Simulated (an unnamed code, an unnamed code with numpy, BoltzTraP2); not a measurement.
# Ca2TeSe (invented, alpha-NaFeO2 type): band edges, effective masses and transport, part 2 of 2

Wanted: the gap, valleys, effective masses and constant-relaxation-time transport of Ca2TeSe (invented, alpha-NaFeO2 type).

unnamed code; DFT PBEsol, scalar-relativistic, plane waves, PAW.

So far, gap on the ground-state mesh (eV): step 2 (a first look on a coarse mesh) 1.69; step 3 (relaxing cell and atoms) 1.37; step 4 (relaxing cell and atoms, k-mesh 9×9×9, smearing width 0.02 eV) 1.39.

### 8. Boltzmann transport at constant relaxation time

The bands are interpolated by star functions and summed on a fine mesh. With rigid bands and one relaxation time τ, the Seebeck coefficient is free of τ and the conductivities scale with it.

This step: DFT PBEsol, scalar-relativistic, plane waves, PAW (unnamed code with numpy post-processing).

This step gave:

| Property | Result |
| --- | --- |
| hole density-of-states mass at 300 K | 0.863 m_e, all valleys |
| electron density-of-states mass at 300 K | 0.967 m_e, all valleys; rough where light |
| gap used | 1.355 eV |

Rigid bands, constant relaxation time; rows that the mesh does not resolve are left out; y agrees with x. Transport, by row, the first 40 of 48 rows:

| T (K) | doping (cm^-3, + holes) | mu - E_VBM (eV) | S x (uV/K) | S z (uV/K) | sigma/tau x (1/(Ω m s)) | sigma/tau z (1/(Ω m s)) | kappa_e/tau x (W/(m K s)) | kappa_e/tau z (W/(m K s)) | S² sigma/tau x (W/(m K² s)) | S² sigma/tau z (W/(m K² s)) | R_H, B along z (cm³/C) | Lorenz number (1e-8 V²/K²) | conductivity mass (m_e) | minority/majority carriers | mean S with tau ~ 1/DOS (uV/K) |
| --- | --- | --- | --- | --- | --- | --- | --- | --- | --- | --- | --- | --- | --- | --- | --- |
| 300 | -1.00e21 | 1.706 | -29.9 | -29.9 | 6.51e19 | 6.33e19 | 4.67e14 | 4.55e14 | 5.81e10 | 5.66e10 | -0.00534 | 2.39 | 0.437 | 4.50e-31 | -15.6 |
| 300 | -3.00e20 | 1.517 | -63.5 | -63.6 | 2.15e19 | 2.10e19 | 1.47e14 | 1.43e14 | 8.64e10 | 8.46e10 | -0.0178 | 2.28 | 0.397 | 2.20e-27 | -39.4 |
| 300 | -1.00e20 | 1.428 | -116.9 | -117.9 | 7.54e18 | 7.31e18 | 4.76e13 | 4.60e13 | 1.03e11 | 1.02e11 | -0.0532 | 2.1 | 0.378 | 2.00e-25 | -81.9 |
| 300 | -3.00e19 | 1.373 | -199.4 | -201 | 2.34e18 | 2.25e18 | 1.36e13 | 1.31e13 | 9.29e10 | 9.07e10 | -0.177 | 1.94 | 0.367 | 5.90e-24 | -157 |
| 300 | -1.00e19 | 1.337 | -287.2 | -288.8 | 7.88e17 | 7.55e17 | 4.43e12 | 4.27e12 | 6.50e10 | 6.30e10 | -0.529 | 1.88 | 0.363 | 7.10e-23 | -242 |
| 300 | -3.00e18 | 1.303 | -388.4 | -390.1 | 2.38e17 | 2.27e17 | 1.31e12 | 1.27e12 | 3.58e10 | 3.46e10 | -1.76 | 1.85 | 0.361 | 8.80e-22 | -342.2 |
| 300 | -1.00e18 | 1.274 | -482.4 | -484 | 7.93e16 | 7.58e16 | 4.37e11 | 4.21e11 | 1.84e10 | 1.78e10 | -5.28 | 1.84 | 0.361 | 8.10e-21 | -435.8 |
| 300 | -1.00e17 | 1.214 | -680.5 | -682.1 | 7.93e15 | 7.59e15 | 4.36e10 | 4.20e10 | 3.67e9 | 3.53e9 | -52.8 | 1.84 | 0.36 | 8.20e-19 | -633.8 |
| 300 | 1.00e17 | 0.1371 | 671.7 | 669.9 | 5.98e15 | 3.31e15 | 3.31e10 | 1.80e10 | 2.70e9 | 1.49e9 | 96.7 | 1.84 | 0.553 | 8.20e-19 | 616.8 |
| 300 | 1.00e18 | 0.0772 | 473.6 | 471.9 | 5.98e16 | 3.31e16 | 3.31e11 | 1.81e11 | 1.34e10 | 7.37e9 | 9.66 | 1.84 | 0.554 | 8.10e-21 | 419 |
| 300 | 3.00e18 | 0.0479 | 379.9 | 378.1 | 1.79e17 | 9.91e16 | 9.97e11 | 5.43e11 | 2.58e10 | 1.42e10 | 3.22 | 1.85 | 0.555 | 8.70e-22 | 325.6 |
| 300 | 1.00e19 | 0.0138 | 279.2 | 277.4 | 5.93e17 | 3.28e17 | 3.35e12 | 1.82e12 | 4.62e10 | 2.52e10 | 0.959 | 1.88 | 0.558 | 7.00e-23 | 226.3 |
| 300 | 3.00e19 | -0.0228 | 192.7 | 190.9 | 1.75e18 | 9.63e17 | 1.02e13 | 5.55e12 | 6.49e10 | 3.51e10 | 0.315 | 1.94 | 0.568 | 5.70e-24 | 143 |
| 300 | 1.00e20 | -0.0795 | 112.6 | 110.5 | 5.53e18 | 3.02e18 | 3.48e13 | 1.88e13 | 7.01e10 | 3.69e10 | 0.091 | 2.09 | 0.6 | 1.90e-25 | 69.8 |
| 300 | 3.00e20 | -0.1651 | 62.2 | 60 | 1.48e19 | 7.87e18 | 1.01e14 | 5.37e13 | 5.72e10 | 2.84e10 | 0.0285 | 2.28 | 0.677 | 2.30e-27 | 26.8 |
| 300 | 1.00e21 | -0.3192 | 36.3 | 36.6 | 3.84e19 | 2.02e19 | 2.82e14 | 1.43e14 | 5.07e10 | 2.71e10 | 0.00749 | 2.43 | 0.871 | 1.80e-30 | 1 |
| 600 | -1.00e21 | 1.699 | -58.8 | -59 | 6.43e19 | 6.26e19 | 8.76e14 | 8.57e14 | 2.22e11 | 2.18e11 | -0.00535 | 2.28 | 0.442 | 3.40e-16 | -32.2 |
| 600 | -3.00e20 | 1.503 | -116.8 | -116.9 | 2.10e19 | 2.05e19 | 2.63e14 | 2.56e14 | 2.87e11 | 2.80e11 | -0.0178 | 2.08 | 0.405 | 5.00e-14 | -79.5 |
| 600 | -1.00e20 | 1.4 | -191.1 | -191.7 | 7.28e18 | 7.08e18 | 8.51e13 | 8.25e13 | 2.66e11 | 2.60e11 | -0.0533 | 1.94 | 0.39 | 1.10e-12 | -146.5 |
| 600 | -3.00e19 | 1.32 | -286.1 | -287.1 | 2.22e18 | 2.16e18 | 2.50e13 | 2.42e13 | 1.82e11 | 1.78e11 | -0.178 | 1.87 | 0.384 | 1.70e-11 | -238 |
| 600 | -1.00e19 | 1.258 | -378.2 | -379.2 | 7.46e17 | 7.22e17 | 8.28e12 | 8.01e12 | 1.07e11 | 1.04e11 | -0.533 | 1.85 | 0.382 | 1.70e-10 | -328.9 |
| 600 | -3.00e18 | 1.194 | -480.9 | -482 | 2.24e17 | 2.17e17 | 2.48e12 | 2.40e12 | 5.19e10 | 5.04e10 | -1.78 | 1.84 | 0.381 | 2.00e-9 | -431.2 |
| 600 | -1.00e18 | 1.137 | -575.3 | -576.4 | 7.48e16 | 7.24e16 | 8.25e11 | 7.98e11 | 2.48e10 | 2.41e10 | -5.33 | 1.84 | 0.381 | 1.80e-8 | -525.5 |
| 600 | -1.00e17 | 1.018 | -773.6 | -774.7 | 7.48e15 | 7.24e15 | 8.26e10 | 7.98e10 | 4.48e9 | 4.35e9 | -53.3 | 1.84 | 0.381 | 1.80e-6 | -723.7 |
| 600 | 1.00e17 | 0.3333 | 769.8 | 766.3 | 5.35e15 | 2.90e15 | 5.98e10 | 3.12e10 | 3.17e9 | 1.71e9 | 92.2 | 1.85 | 0.621 | 1.80e-6 | 706.6 |
| 600 | 1.00e18 | 0.214 | 571.5 | 568 | 5.35e16 | 2.90e16 | 5.98e11 | 3.12e11 | 1.75e10 | 9.37e9 | 9.22 | 1.85 | 0.621 | 1.80e-8 | 508.4 |
| 600 | 3.00e18 | 0.1566 | 477.2 | 473.7 | 1.60e17 | 8.70e16 | 1.79e12 | 9.35e11 | 3.65e10 | 1.95e10 | 3.07 | 1.85 | 0.622 | 2.00e-9 | 414.2 |
| 600 | 1.00e19 | 0.0926 | 374.6 | 371.1 | 5.32e17 | 2.88e17 | 5.99e12 | 3.12e12 | 7.47e10 | 3.97e10 | 0.919 | 1.86 | 0.625 | 1.70e-10 | 311.8 |
| 600 | 3.00e19 | 0.0307 | 283.2 | 279.6 | 1.58e18 | 8.54e17 | 1.80e13 | 9.36e12 | 1.27e11 | 6.67e10 | 0.304 | 1.89 | 0.632 | 1.70e-11 | 221.1 |
| 600 | 1.00e20 | -0.0482 | 189.9 | 186.2 | 5.06e18 | 2.72e18 | 6.03e13 | 3.11e13 | 1.83e11 | 9.43e10 | 0.0893 | 1.97 | 0.658 | 1.10e-12 | 129.4 |
| 600 | 3.00e20 | -0.1456 | 120 | 115.8 | 1.38e19 | 7.32e18 | 1.79e14 | 9.02e13 | 2.00e11 | 9.82e10 | 0.0284 | 2.13 | 0.724 | 5.70e-14 | 60.6 |
| 600 | 1.00e21 | -0.3038 | 73.1 | 63.2 | 3.74e19 | 1.90e19 | 5.30e14 | 2.38e14 | 2.00e11 | 7.59e10 | 0.00763 | 2.31 | 0.902 | 8.00e-16 | 12.3 |
| 900 | -1.00e21 | 1.687 | -85.9 | -86.2 | 6.31e19 | 6.15e19 | 1.23e15 | 1.20e15 | 4.66e11 | 4.57e11 | -0.00536 | 2.16 | 0.45 | 4.70e-11 | -49.9 |
| 900 | -3.00e20 | 1.478 | -157.9 | -158.1 | 2.05e19 | 2.00e19 | 3.63e14 | 3.54e14 | 5.11e11 | 4.99e11 | -0.0179 | 1.97 | 0.416 | 2.30e-9 | -113.7 |
| 900 | -1.00e20 | 1.355 | -240.4 | -240.8 | 7.03e18 | 6.85e18 | 1.19e14 | 1.16e14 | 4.06e11 | 3.97e11 | -0.0535 | 1.88 | 0.404 | 3.30e-8 | -191.6 |
| 900 | -3.00e19 | 1.248 | -339.3 | -339.8 | 2.14e18 | 2.08e18 | 3.54e13 | 3.43e13 | 2.46e11 | 2.40e11 | -0.178 | 1.84 | 0.399 | 4.40e-7 | -288.4 |
| 900 | -1.00e19 | 1.159 | -432.5 | -433.1 | 7.15e17 | 6.94e17 | 1.18e13 | 1.14e13 | 1.34e11 | 1.30e11 | -0.535 | 1.83 | 0.398 | 4.20e-6 | -381 |
| 900 | -3.00e18 | 1.064 | -535.7 | -536.3 | 2.15e17 | 2.09e17 | 3.54e12 | 3.43e12 | 6.16e10 | 6.00e10 | -1.78 | 1.83 | 0.398 | 4.80e-5 | -484 |
| 900 | -1.00e18 | 0.9785 | -629.7 | -630.5 | 7.16e16 | 6.96e16 | 1.24e12 | 1.18e12 | 2.84e10 | 2.77e10 | -5.34 | 1.91 | 0.397 | 4.30e-4 | -578 |
| 900 | -1.00e17 | 0.8028 | -775.2 | -798.3 | 7.66e15 | 7.35e15 | 7.73e11 | 4.65e11 | 4.60e9 | 4.68e9 | -47.3 | 9.86 | - | 0.04 | -734.6 |

Mean of the diagonal. The Seebeck coefficient by p-type doping:

| p-type doping (cm^-3) | 300 K (μV/K) | 600 K (μV/K) | 900 K (μV/K) |
| --- | --- | --- | --- |
| 1.0e17 | 671 | 769 | 691 |
| 1.0e18 | 473 | 570 | 632 |
| 3.0e18 | 379 | 476 | 538 |
| 1.0e19 | 279 | 373 | 436 |
| 3.0e19 | 192 | 282 | 343 |
| 1.0e20 | 112 | 189 | 245 |
| 3.0e20 | 61.5 | 119 | 167 |
| 1.0e21 | 36.4 | 69.8 | 102 |

The density of states has structure finer than the step of the table below, so its rows give means over 0.1 eV, whole bins alone (the curve runs from -1.5 to 2.84 eV). Peaks (eV: height): -1.46: 6.75, -1.34: 5.56, -0.96: 4.33.

Density of states against energy, zero at the valence-band maximum; means over each step:

| energy (eV) | density of states (states/eV/cell) |
| --- | --- |
| -1.4 | 5.47 |
| -1.3 | 4.99 |
| -1.2 | 3.67 |
| -1.1 | 3.20 |
| -1.0 | 3.58 |
| -0.9 | 3.05 |
| -0.8 | 2.28 |
| -0.7 | 1.90 |
| -0.6 | 1.62 |
| -0.5 | 1.41 |
| -0.4 | 1.09 |
| -0.3 | 0.653 |
| -0.2 | 0.403 |
| -0.1 | 0.223 |
| 0.0 | 0.0463 |
| 0.1 | 0 |
| 0.2 | 0 |
| 0.3 | 0 |
| 0.4 | 0 |
| 0.5 | 0 |
| 0.6 | 0 |
| 0.7 | 0 |
| 0.8 | 0 |
| 0.9 | 0 |
| 1.0 | 0 |
| 1.1 | 0 |
| 1.2 | 0 |
| 1.3 | 0.00240 |
| 1.4 | 0.140 |
| 1.5 | 0.292 |
| 1.6 | 0.408 |
| 1.7 | 0.511 |
| 1.8 | 0.616 |
| 1.9 | 0.730 |
| 2.0 | 0.845 |
| 2.1 | 0.962 |
| 2.2 | 1.08 |
| 2.3 | 1.22 |
| 2.4 | 1.43 |
| 2.5 | 1.69 |
| 2.6 | 1.71 |
| 2.7 | 1.78 |

Settings: bands on 18×18×18 points, 3242 star functions (5 a point), sums on 120×120×120; no shift of the gap.

The thermal density-of-states mass of electrons, 0.97 mₑ, agrees with 0.94 mₑ from the curvature and the valley count.

### 9. BoltzTraP2

BoltzTraP2 reads the same dense bands, as an independent check.

This step: DFT PBEsol, scalar-relativistic, plane waves, PAW; rigid bands, constant relaxation time (BoltzTraP2 26.3.1).

Launch:

```console
btp2 -vv -n 2 interpolate -m 8 -e -0.1 -E 0.1 boltztrap.boltztrap
btp2 -vv -n 2 integrate interpolation.bt2 250:800:250
```

Run time: 9.1 s. Hardware: 2 threads of Intel Xeon Platinum 8488C (Sapphire Rapids), shared host; peak memory 1.2 GiB; 11 s of CPU time.

Resolved: 1.6 or more steps of the interpolation mesh to the thermal or Fermi wavevector, and some 400 points in the thermal shell; interpolated between the rows of .condtens and .halltens to the stated doping; y agrees with x. Transport, by row:

| T (K) | doping (cm^-3, + holes) | mu - E_VBM (eV) | S x (uV/K) | S z (uV/K) | sigma/tau x (1/(Ω m s)) | sigma/tau z (1/(Ω m s)) | kappa_e/tau x (W/(m K s)) | kappa_e/tau z (W/(m K s)) | R_H xyz, B along z (cm³/C) | resolved by the mesh |
| --- | --- | --- | --- | --- | --- | --- | --- | --- | --- | --- |
| 250 | -1.00e21 | 1.706 | -25.2 | -24.4 | 6.52e19 | 6.32e19 | 3.89e14 | 3.82e14 | -0.00533 | yes |
| 250 | -3.00e20 | 1.518 | -52.7 | -52.9 | 2.16e19 | 2.11e19 | 1.25e14 | 1.21e14 | -0.0177 | yes |
| 250 | -1.00e20 | 1.431 | -101.2 | -101.7 | 7.59e18 | 7.35e18 | 4.08e13 | 3.98e13 | -0.0531 | yes |
| 250 | -3.00e19 | 1.379 | -177.7 | -178.8 | 2.35e18 | 2.27e18 | 1.17e13 | 1.13e13 | -0.178 | no |
| 250 | -1.00e19 | 1.346 | -263 | -263.2 | 7.95e17 | 7.67e17 | 3.78e12 | 3.71e12 | -0.532 | yes |
| 250 | -1.00e18 | 1.293 | -457.1 | -455.6 | 8.02e16 | 7.78e16 | 3.70e11 | 3.70e11 | -5.31 | yes |
| 250 | 1.00e18 | 0.0581 | 446.9 | 448.1 | 6.11e16 | 3.37e16 | 2.86e11 | 1.54e11 | 9.79 | yes |
| 250 | 1.00e19 | 0.0041 | 254.2 | 254.9 | 6.04e17 | 3.34e17 | 2.90e12 | 1.56e12 | 0.967 | yes |
| 250 | 3.00e19 | -0.0287 | 170.8 | 169.9 | 1.77e18 | 9.86e17 | 8.79e12 | 4.76e12 | 0.316 | yes |
| 250 | 1.00e20 | -0.0824 | 98.1 | 93.8 | 5.53e18 | 3.06e18 | 3.02e13 | 1.63e13 | 0.0917 | yes |
| 250 | 3.00e20 | -0.1671 | 53 | 50.3 | 1.49e19 | 7.93e18 | 8.54e13 | 4.59e13 | 0.0284 | yes |
| 250 | 1.00e21 | -0.3211 | 30.8 | 32 | 3.85e19 | 2.04e19 | 2.37e14 | 1.21e14 | 0.00747 | yes |
| 500 | -1.00e21 | 1.702 | -49.6 | -49.4 | 6.45e19 | 6.28e19 | 7.48e14 | 7.31e14 | -0.00535 | yes |
| 500 | -3.00e20 | 1.509 | -100.1 | -100.3 | 2.12e19 | 2.07e19 | 2.26e14 | 2.20e14 | -0.0178 | yes |
| 500 | -1.00e20 | 1.412 | -170.3 | -170.7 | 7.38e18 | 7.17e18 | 7.29e13 | 7.09e13 | -0.0532 | yes |
| 500 | -3.00e19 | 1.34 | -262.8 | -263.4 | 2.26e18 | 2.19e18 | 2.14e13 | 2.08e13 | -0.178 | yes |
| 500 | -1.00e19 | 1.287 | -353.9 | -354.4 | 7.58e17 | 7.35e17 | 7.06e12 | 6.87e12 | -0.533 | yes |
| 500 | -1.00e18 | 1.185 | -550.7 | -551.1 | 7.60e16 | 7.37e16 | 7.02e11 | 6.83e11 | -5.33 | yes |
| 500 | 1.00e18 | 0.165 | 544.4 | 541.8 | 5.55e16 | 3.04e16 | 5.14e11 | 2.72e11 | 9.33 | yes |
| 500 | 1.00e19 | 0.0631 | 348.1 | 345.3 | 5.51e17 | 3.02e17 | 5.15e12 | 2.73e12 | 0.929 | yes |
| 500 | 3.00e19 | 0.0099 | 257.7 | 254.6 | 1.63e18 | 8.91e17 | 1.55e13 | 8.23e12 | 0.307 | yes |
| 500 | 1.00e20 | -0.061 | 167.2 | 163.7 | 5.22e18 | 2.82e18 | 5.20e13 | 2.76e13 | 0.0899 | yes |
| 500 | 3.00e20 | -0.1539 | 101.4 | 98.5 | 1.42e19 | 7.52e18 | 1.55e14 | 8.04e13 | 0.0285 | yes |
| 500 | 1.00e21 | -0.31 | 61.3 | 54.6 | 3.78e19 | 1.95e19 | 4.54e14 | 2.12e14 | 0.00759 | yes |
| 750 | -1.00e21 | 1.694 | -72.9 | -73 | 6.36e19 | 6.21e19 | 1.06e15 | 1.03e15 | -0.00536 | yes |
| 750 | -3.00e20 | 1.492 | -138.4 | -138.6 | 2.08e19 | 2.03e19 | 3.15e14 | 3.07e14 | -0.0178 | yes |
| 750 | -1.00e20 | 1.38 | -217.7 | -218.1 | 7.16e18 | 6.97e18 | 1.02e14 | 9.96e13 | -0.0534 | yes |
| 750 | -3.00e19 | 1.286 | -315.2 | -315.6 | 2.18e18 | 2.12e18 | 3.03e13 | 2.95e13 | -0.178 | yes |
| 750 | -1.00e19 | 1.211 | -408 | -408.4 | 7.30e17 | 7.09e17 | 1.01e13 | 9.78e12 | -0.534 | yes |
| 750 | -1.00e18 | 1.06 | -605.5 | -605.9 | 7.31e16 | 7.11e16 | 1.00e12 | 9.74e11 | -5.34 | yes |
| 750 | 1.00e18 | 0.2929 | 605.8 | 600.5 | 5.04e16 | 2.71e16 | 7.18e11 | 3.58e11 | 9.09 | yes |
| 750 | 1.00e19 | 0.1422 | 408.6 | 403.2 | 5.02e17 | 2.70e17 | 7.19e12 | 3.57e12 | 0.907 | yes |
| 750 | 3.00e19 | 0.067 | 316.4 | 310.9 | 1.49e18 | 7.99e17 | 2.16e13 | 1.07e13 | 0.301 | yes |
| 750 | 1.00e20 | -0.0248 | 220.8 | 214.9 | 4.80e18 | 2.56e18 | 7.18e13 | 3.53e13 | 0.0886 | yes |
| 750 | 3.00e20 | -0.1303 | 146.2 | 139.2 | 1.33e19 | 6.96e18 | 2.12e14 | 1.01e14 | 0.0284 | yes |
| 750 | 1.00e21 | -0.2932 | 91 | 76.4 | 3.66e19 | 1.82e19 | 6.32e14 | 2.70e14 | 0.0077 | yes |

### 10. Transport again, with the gap or the interpolation changed

Another number of star functions tests whether the interpolation has settled.

This step: DFT PBEsol, scalar-relativistic, plane waves, PAW (unnamed code with numpy post-processing).

Mean of the diagonal. Table of Seebeck coefficient by n-type doping:

| n-type doping (cm^-3) | 300 K (μV/K) | 600 K (μV/K) | 900 K (μV/K) |
| --- | --- | --- | --- |
| 1.0e17 | -681 | -774 | -783 |
| 1.0e18 | -483 | -576 | -630 |
| 3.0e18 | -389 | -481 | -536 |
| 1.0e19 | -288 | -378 | -433 |
| 3.0e19 | -200 | -286 | -339 |
| 1.0e20 | -117 | -191 | -240 |
| 3.0e20 | -63.5 | -117 | -158 |
| 1.0e21 | -29.9 | -58.9 | -86 |

Mean of the diagonal. Seebeck coefficient against p-type doping:

(Unchanged from step 8.)

Settings: bands on 18×18×18 points, 7658 star functions (12 a point), sums on 120×120×120; no shift of the gap.

For p-type 1e18 cm⁻³ at 900 K the Seebeck coefficient goes from 631 to 632 µV/K.

### 11. Results

| Property | Result |
| --- | --- |
| gap | 1.355 eV, indirect |
| valence-band maximum | Γ |
| conduction-band minimum | F |
| electron masses (mₑ) | 0.25, 0.263, 1.41 |
| electron valleys | 3 |
| hole masses along [100], from the top branch down (mₑ) | 0.69, 0.165 |
| hole masses along [001], from the top branch down (mₑ) | 0.738, 0.738 |
| Seebeck coefficient at 300 K, n-type 1e19 cm⁻³ (x, y, z) | -287, -287, -289 µV/K |
| Seebeck coefficient at 300 K, p-type 1e19 cm⁻³ (x, y, z) | 279, 279, 277 µV/K |

In words: Ca2TeSe (invented, alpha-NaFeO2 type) has an indirect gap of 1.36 eV at this level, from Γ to F, with conductivity masses of 0.35 mₑ (from the curvature) for electrons and 0.55 mₑ (thermal average) for holes. The conduction valley is strongly anisotropic: its heaviest mass is 5.6 times its lightest. The valence top is 2-fold degenerate, so holes have several branches whose masses depend on direction. At 1e20 cm⁻³ and 300 K the power factor over τ is larger for electrons, by a factor of 1.7; equal relaxation times are assumed, which favours heavy bands. Between 1e17 and 1e18 cm⁻³ the Seebeck coefficient of holes falls by 198 µV/K, the (k/e) ln 10 = 198 µV/K a decade of a non-degenerate gas. The Lorenz number goes from 1.84 there (1.86 for one parabolic band at constant τ) to 2.43 at 1e21 cm⁻³, near the degenerate limit of 2.44, in 1e-8 V²/K². Semilocal functionals usually give gaps that are too small, and light masses that are too light along with them. Spin–orbit coupling is left out, which can shift and split bands of the heavier elements. The structure was built on a prototype and is not known to exist; its stability against other structures was not tested.

[Launcher and loader lines and one remark on files are left out of these logs.]

[Logs are printed without paths, hosts, clocks, repeated set-up lines and the standing remarks that a program may print on its own settings, such as how far it seeks lower states.]

[Hosts, paths, dates, database ids (printed as entryN), source tags and the programs' standing remarks are cut or masked in the printed files.]
